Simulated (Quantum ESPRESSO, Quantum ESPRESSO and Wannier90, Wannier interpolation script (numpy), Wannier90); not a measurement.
## 1T FeS2 monolayer: anisotropy of the anomalous Hall effect

The moments of 1T FeS2 monolayer are set along different axes. Does the Hall vector follow them, and does its size change?

Program: Quantum ESPRESSO and Wannier90. Level of theory: PBE, plane waves, spinors with spin–orbit coupling; Wannier interpolation. Results are calculated unless marked as measured.

## 1. Starting point

The cell holds 3 atoms: 1 Fe and 2 S. Its edges and angles: a = 3.252 Å, b = 3.252 Å, c = 15.740 Å, α = 90.0°, β = 90.0°, γ = 120.0°. own sheet built from covalent radii, 13 A of vacuum; start for a relaxation. Vacuum lies along c.

As a file:

```cif
data_structure
_symmetry_space_group_name_H-M 'P 1'
_symmetry_Int_Tables_number 1
_cell_length_a 3.2516
_cell_length_b 3.2516
_cell_length_c 15.7400
_cell_angle_alpha 90.000
_cell_angle_beta 90.000
_cell_angle_gamma 120.000
_cell_volume 144.13
loop_
_atom_site_label
_atom_site_type_symbol
_atom_site_fract_x
_atom_site_fract_y
_atom_site_fract_z
_atom_site_occupancy
Fe1 Fe 0.00000 0.00000 0.50000 1
S2 S 0.33333 0.66667 0.58688 1
S3 S 0.66667 0.33333 0.41312 1
```

 

## 2. Coarse relaxation

The built sheet is only a guess, so atoms and in-plane cell are relaxed first, cheaply: no spin–orbit coupling and a coarse mesh. The height of the cell is held.

Contents of relax.in:

```
&control
  calculation = 'vc-relax', prefix = 'w', outdir = './tmp', pseudo_dir = './pseudo', forc_conv_thr = 2e-03, etot_conv_thr = 1e-5, nstep = 45
/
&system
  ibrav = 0, nat = 3, ntyp = 2
  ecutwfc = 81
  occupations = 'smearing', smearing = 'fd', degauss = 0.003675
  nspin = 2
  starting_magnetization(1) = 0.375
/
&electrons
  conv_thr = 1e-09, mixing_beta = 0.4, electron_maxstep = 100
/
&ions
/
&cell
  cell_dofree = '2Dxy', press_conv_thr = 2.0
/
CELL_PARAMETERS angstrom
 3.2516400000 0.0000000000 0.0000000000
 -1.6258200000 2.8160030000 0.0000000000
 0.0000000000 0.0000000000 15.7400000000
ATOMIC_SPECIES
 Fe 1.0 Fe.upf
 S 1.0 S.upf
ATOMIC_POSITIONS crystal
 Fe 0.0000000000 0.0000000000 0.5000000000
 S 0.3333333300 0.6666666700 0.5868811900
 S 0.6666666700 0.3333333300 0.4131188100
K_POINTS automatic
 6 6 1 0 0 0
```

Command:

```console
> OMP_NUM_THREADS=1 mpirun -n 4 pw.x -nk 4 -in relax.in > relax.out
```

What it wrote:

```text
[excerpt: banner, timings and solver notes left out]
Program PWSCF v.7.5 starts
     bravais-lattice index     =            0
     lattice parameter (alat)  =       6.1447  a.u.
     unit-cell volume          =     972.6059 (a.u.)^3
     number of atoms/cell      =            3
     number of atomic types    =            2
     number of electrons       =        28.00
     number of Kohn-Sham states=           18
[...]
General routines
     Parallel routines
=------------------------------------------------------------------------------=
   JOB DONE.
=------------------------------------------------------------------------------=
Note: The following floating-point exceptions are signalling: IEEE_DENORMAL
   JOB DONE.
=------------------------------------------------------------------------------=
Note: The following floating-point exceptions are signalling: IEEE_DENORMAL
[key lines of the parts left out:]
!    total energy              =    -294.89082857 Ry
total magnetization       =     1.83 Bohr mag/cell
the Fermi energy is    -0.2361 ev
convergence has been achieved in  17 iterations
```

It took 2.8 min on 4 MPI ranks of Intel Xeon Platinum 8488C (Sapphire Rapids), shared host; 11 min of CPU time.

Over 10 geometries the lattice constant goes from 3.252 to 3.195 Å and the thickness between the outer atoms from 2.74 to 2.67 Å; the total force ends at 0.0046 eV/Å.

## 3. Relaxation

A finer mesh and a tighter force limit carry the relaxation on; a new start also renews the basis for the changed cell.

Contents of relax.in:

```
&control
  calculation = 'vc-relax', prefix = 'w', outdir = './tmp', pseudo_dir = './pseudo', forc_conv_thr = 4e-04, etot_conv_thr = 1e-5, nstep = 45
/
&system
  ibrav = 0, nat = 3, ntyp = 2
  ecutwfc = 81
  occupations = 'smearing', smearing = 'fd', degauss = 0.003675
  nspin = 2
  starting_magnetization(1) = 0.375
/
&electrons
  conv_thr = 1e-09, mixing_beta = 0.4, electron_maxstep = 100
/
&ions
/
&cell
  cell_dofree = '2Dxy', press_conv_thr = 0.5
/
CELL_PARAMETERS angstrom
 3.1945591847 0.0000000000 0.0000000000
 -1.5972795923 2.7665694078 0.0000000000
 0.0000000000 0.0000000000 15.7400000000
ATOMIC_SPECIES
 Fe 1.0 Fe.upf
 S 1.0 S.upf
ATOMIC_POSITIONS crystal
 Fe 0.0000000000 -0.0000000000 0.5000000000
 S 0.3333333333 0.6666666667 0.5847051009
 S 0.6666666667 0.3333333333 0.4152948991
K_POINTS automatic
 8 8 1 0 0 0
```

What it wrote:

```text
[excerpt: banner, timings and solver notes left out]
[banner, memory and clock lines left out]
     bravais-lattice index     =            0
     lattice parameter (alat)  =       6.0368  a.u.
     unit-cell volume          =     938.7584 (a.u.)^3
     number of atoms/cell      =            3
     number of atomic types    =            2
     number of electrons       =        28.00
[...]
0.00000000   0.00000000  -0.00002041            0.00        0.00       -3.00
     XML data file, charge density, pseudopotentials, collected wavefunctions
                                        0.00s GPU  (    1799 calls)
Note: The following floating-point exceptions are signalling: IEEE_DENORMAL
                                        0.00s GPU  (    1799 calls)
Note: The following floating-point exceptions are signalling: IEEE_DENORMAL
[key lines of the parts left out:]
!    total energy              =    -294.89134730 Ry
total magnetization       =     1.81 Bohr mag/cell
the Fermi energy is    -0.1675 ev
convergence has been achieved in  18 iterations
```

Wall time 2.6 min (4 MPI ranks); 10 min of CPU time.

Over 8 geometries the lattice constant goes from 3.195 to 3.187 Å and the thickness between the outer atoms from 2.67 to 2.67 Å; the total force ends at 0.0042 eV/Å.

## 4. SCF on spinors, Quantum ESPRESSO

Anomalous and spin Hall currents need spin–orbit coupling here, so the states are spinors from the start. The run fixes the density and the energy scale for the windows of the Wannier step. With the coupling on, the direction of the moments lowers the symmetry and decides which components may be finite.

Starting order: parallel moments, majority spin along (0.00, 0.00, 1.00).

Contents of scf.in:

```
&control
  calculation = 'scf', prefix = 'w', outdir = './tmp', pseudo_dir = './pseudo'
/
&system
  ibrav = 0, nat = 3, ntyp = 2
  ecutwfc = 77
  occupations = 'smearing', smearing = 'fd', degauss = 0.003675
  nbnd = 39
  noncolin = .true., lspinorb = .true.
  starting_magnetization(1) = 0.375, angle1(1) = 0.0000, angle2(1) = 0.0000
/
&electrons
  conv_thr = 1e-09, mixing_beta = 0.4, mixing_mode = 'plain', electron_maxstep = 100
/
CELL_PARAMETERS angstrom
 3.18667566 0.00000000 0.00000000
 -1.59333783 2.75974207 0.00000000
 0.00000000 0.00000000 15.74000000
ATOMIC_SPECIES
 Fe 1.0 Fe.upf
 S 1.0 S.upf
ATOMIC_POSITIONS crystal
 Fe 0.00000000 -0.00000000 0.50000000
 S 0.33333333 0.66666667 0.58487405
 S 0.66666667 0.33333333 0.41512595
K_POINTS automatic
 8 8 1 0 0 0
```

Command:

```console
> OMP_NUM_THREADS=1 mpirun -n 4 pw.x -nk 4 -in scf.in > scf.out
```

What it wrote:

```text
[excerpt: banner, timings and solver notes left out]
[banner, memory and clock lines left out]
     bravais-lattice index     =            0
     lattice parameter (alat)  =       6.0219  a.u.
     unit-cell volume          =     934.1308 (a.u.)^3
     number of atoms/cell      =            3
     number of atomic types    =            2
     number of electrons       =        28.00
[...]
xc contribution           =     -48.15160309 Ry
     ewald contribution        =     301.88328073 Ry
     total magnetization       =     0.00    -0.00     1.81 Bohr mag/cell
     absolute magnetization    =     1.88 Bohr mag/cell
     convergence has been achieved in  15 iterations
     XML data file, charge density, pseudopotentials, collected wavefunctions
                                        0.00s GPU  (     214 calls)
                                        0.00s GPU  (     214 calls)
[key lines of the parts left out:]
!    total energy              =    -294.85402929 Ry
the Fermi energy is    -0.1683 ev
```

Elapsed: 66 s, on 4 MPI ranks.

This step gave:

```yaml
fermi_energy: -0.1683 eV
magnetization: 0, 0, 1.81 μB
absolute_magnetization: 1.88 μB
```

The run ends ferromagnetic, in the typed pattern.

## 5. Non-self-consistent run

This interface needs every point of a uniform mesh, without symmetry, and many empty states for the outer window.

Contents of nscf.in:

```
&control
  calculation = 'nscf', prefix = 'w', outdir = './tmp', pseudo_dir = './pseudo', verbosity = 'low'
/
&system
  ibrav = 0, nat = 3, ntyp = 2
  ecutwfc = 77
  occupations = 'smearing', smearing = 'fd', degauss = 0.003675
  nbnd = 102
  noncolin = .true., lspinorb = .true.
  starting_magnetization(1) = 0.375, angle1(1) = 0.0000, angle2(1) = 0.0000
  nosym = .true., noinv = .true.
/
&electrons
  conv_thr = 1e-09, mixing_beta = 0.4, mixing_mode = 'plain', electron_maxstep = 100, diago_full_acc = .true.
/
CELL_PARAMETERS angstrom
 3.18667566 0.00000000 0.00000000
 -1.59333783 2.75974207 0.00000000
 0.00000000 0.00000000 15.74000000
ATOMIC_SPECIES
 Fe 1.0 Fe.upf
 S 1.0 S.upf
ATOMIC_POSITIONS crystal
 Fe 0.00000000 -0.00000000 0.50000000
 S 0.33333333 0.66666667 0.58487405
 S 0.66666667 0.33333333 0.41512595
K_POINTS crystal
25
 0.0000000000 0.0000000000 0.0000000000 0.04000000
 0.0000000000 0.2000000000 0.0000000000 0.04000000
 0.0000000000 0.4000000000 0.0000000000 0.04000000
 ... (the rest of the uniform mesh)
```

Command:

```console
> OMP_NUM_THREADS=1 mpirun -n 4 pw.x -nk 4 -in nscf.in > nscf.out
```

What it wrote:

```text
[excerpt: banner, timings and solver notes left out]
[banner, memory and clock lines left out]
     bravais-lattice index     =            0
     lattice parameter (alat)  =       6.0219  a.u.
     unit-cell volume          =     934.1308 (a.u.)^3
     number of atoms/cell      =            3
     number of atomic types    =            2
     number of electrons       =        28.00
     number of Kohn-Sham states=          102
     kinetic-energy cutoff     =      77.0000  Ry
     charge density cutoff     =     308.0000  Ry
[...]
15.3517  15.3937  15.4037  15.4392  15.7001  15.7532  15.9917  16.0351
    16.1683  16.2180  16.4898  16.5440  17.1046  17.1300  17.3780  17.4685
    18.5576  18.5879  18.7060  18.7474  20.0007  20.0833  20.1818  20.2019
    20.2596  20.2693  20.3489  20.4330  21.6936  21.8830  21.9995  22.0791
    22.2124  22.2678  23.4373  23.5650  23.6824  23.7654
     the Fermi energy is    -0.1492 ev
     (compare with:    -0.1683 eV, computed in scf)
     XML data file, pseudopotentials, collected wavefunctions
                                        0.00s GPU  (     504 calls)
                                        0.00s GPU  (     504 calls)
```

It took 5.1 min on 4 MPI ranks.

## 6. The interface to Wannier90

Overlaps between neighbouring points give spreads and the position operator; the spin matrices serve the spin current.

Contents of pw2wan.in:

```
&inputpp
  outdir = './tmp', prefix = 'w', seedname = 'w'
  write_mmn = .true., write_amn = .true., write_spn = .true., spn_formatted = .true.
/
```

Command:

```console
> OMP_NUM_THREADS=1 mpirun -n 4 pw2wannier90.x -in pw2wan.in > pw2wannier90.out
```

What it wrote:

```text
[excerpt: banner, timings and solver notes left out]
[banner, memory and clock lines left out]
     Reading nscf_save data
     ./tmp/w.save/
     IMPORTANT: XC functional enforced from input :
     Exchange-correlation= PBE
                           (   1   4   3   4   0   0   0)
     Any further DFT definition will be discarded
     Please, verify this is what you really want
     Reading collected, re-writing distributed wavefunctions
      Spin CASE ( non-collinear )
  Wannier mode is: standalone
  -----------------
  *** Reading nnkp
  -----------------
[...]
0.000000    0.000000    2.469658  2  1  1    1.000000
[... cut ...]
  *** Compute  A projections
  Number of local k points =       25
  AMN calculated
  ---------------
  *** Compute  M
  ---------------
  Number of local k points =       25
  MMN calculated
  ------------------
  *** Compute  Spin
  ------------------
  Number of local k points =       25
  SPIN calculated
  *** Orbital terms are not computed
  *** SHC terms are not computed
  ----------------
  *** Write bands
  ----------------
  *** Plot info is not printed
  *** Parity info is not printed
  ------------
  *** Stop pp
  ------------
     Internal routines:
     Internal routines:
```

It took 34 s on 4 MPI ranks; 2.2 min of CPU time.

## 7. Wannier90

The subspace is chosen for smoothness across the zone with the frozen states kept; with no localisation steps the functions are the projections of the trial orbitals on that subspace.

Contents of w.win:

```
num_wann = 28
num_bands = 94
exclude_bands = 1-8
dis_win_max = 22.56
dis_froz_max = 2.83
dis_num_iter = 40
dis_conv_tol = 1e-7
dis_mix_ratio = 0.8
num_iter = 0
conv_tol = 1e-6
conv_window = 4
num_print_cycles = 50
guiding_centres = true
spinors = true
spn_formatted = true
write_u_matrices = true
begin projections
f=0.000000,-0.000000,0.500000:s;d
f=0.333333,0.666667,0.584874:s;p
f=0.666667,0.333333,0.415126:s;p
end projections
begin unit_cell_cart
ang
 3.18667566 0.00000000 0.00000000
 -1.59333783 2.75974207 0.00000000
 0.00000000 0.00000000 15.74000000
end unit_cell_cart
begin atoms_frac
Fe 0.00000000 -0.00000000 0.50000000
S 0.33333333 0.66666667 0.58487405
S 0.66666667 0.33333333 0.41512595
end atoms_frac
mp_grid = 5 5 1
begin kpoints
 0.0000000000 0.0000000000 0.0000000000
 0.0000000000 0.2000000000 0.0000000000
 0.0000000000 0.4000000000 0.0000000000
 ... (the rest of the uniform mesh)
end kpoints
```

Command:

```console
> OMP_NUM_THREADS=1 mpirun -n 4 wannier90.x w > wannier90.out
```

What it wrote:

```text
[excerpt: banners, tables of k-points and intermediate centres left out]
                                    SYSTEM
                                    ------
                              Lattice Vectors (Ang)
                    a_1     3.186676   0.000000   0.000000
                    a_2    -1.593338   2.759742   0.000000
                    a_3     0.000000   0.000000  15.740000
                   Unit Cell Volume:     138.42390  (Ang^3)
                        Reciprocal-Space Vectors (Ang^-1)
                    b_1     1.971705   1.138365  -0.000000
[...]
 All done: wannier90 exiting
```

Hardware: 4 MPI ranks.

Wannier90's subspace iteration was stopped at its cap, which is common practice; the check of the interpolation is the first test of the model.

Read from the output:

```
gauge-invariant spread : 24.39 Å²
diagonal spread        : 0.03897 Å²
off-diagonal spread    : 9.146 Å²
total spread           : 33.58 Å²
```

Interpolated by postw90 (geninterp) along a path through the zone, the model misses the run's bands near the Fermi energy by 13 meV r.m.s. (58 meV at most).

[end of part 1 of 2]

[Logs and program files are shortened in this print: banners, set-up blocks, solver, clock and traceback lines can be left out without a mark of their own.]

[Logs are printed without paths, hosts, clocks, repeated set-up lines and the standing remarks that a program may print on its own settings, such as how far it seeks lower states.]

[Hosts, paths, dates, database ids (printed as entryN), source tags and the programs' standing remarks are cut or masked in the printed files.]

[Where a cell is said to come from a database of computed structures, the database is the Materials Project.]

[Lattice constants of own cells that a recipe calls measured were typed without a cited source.]
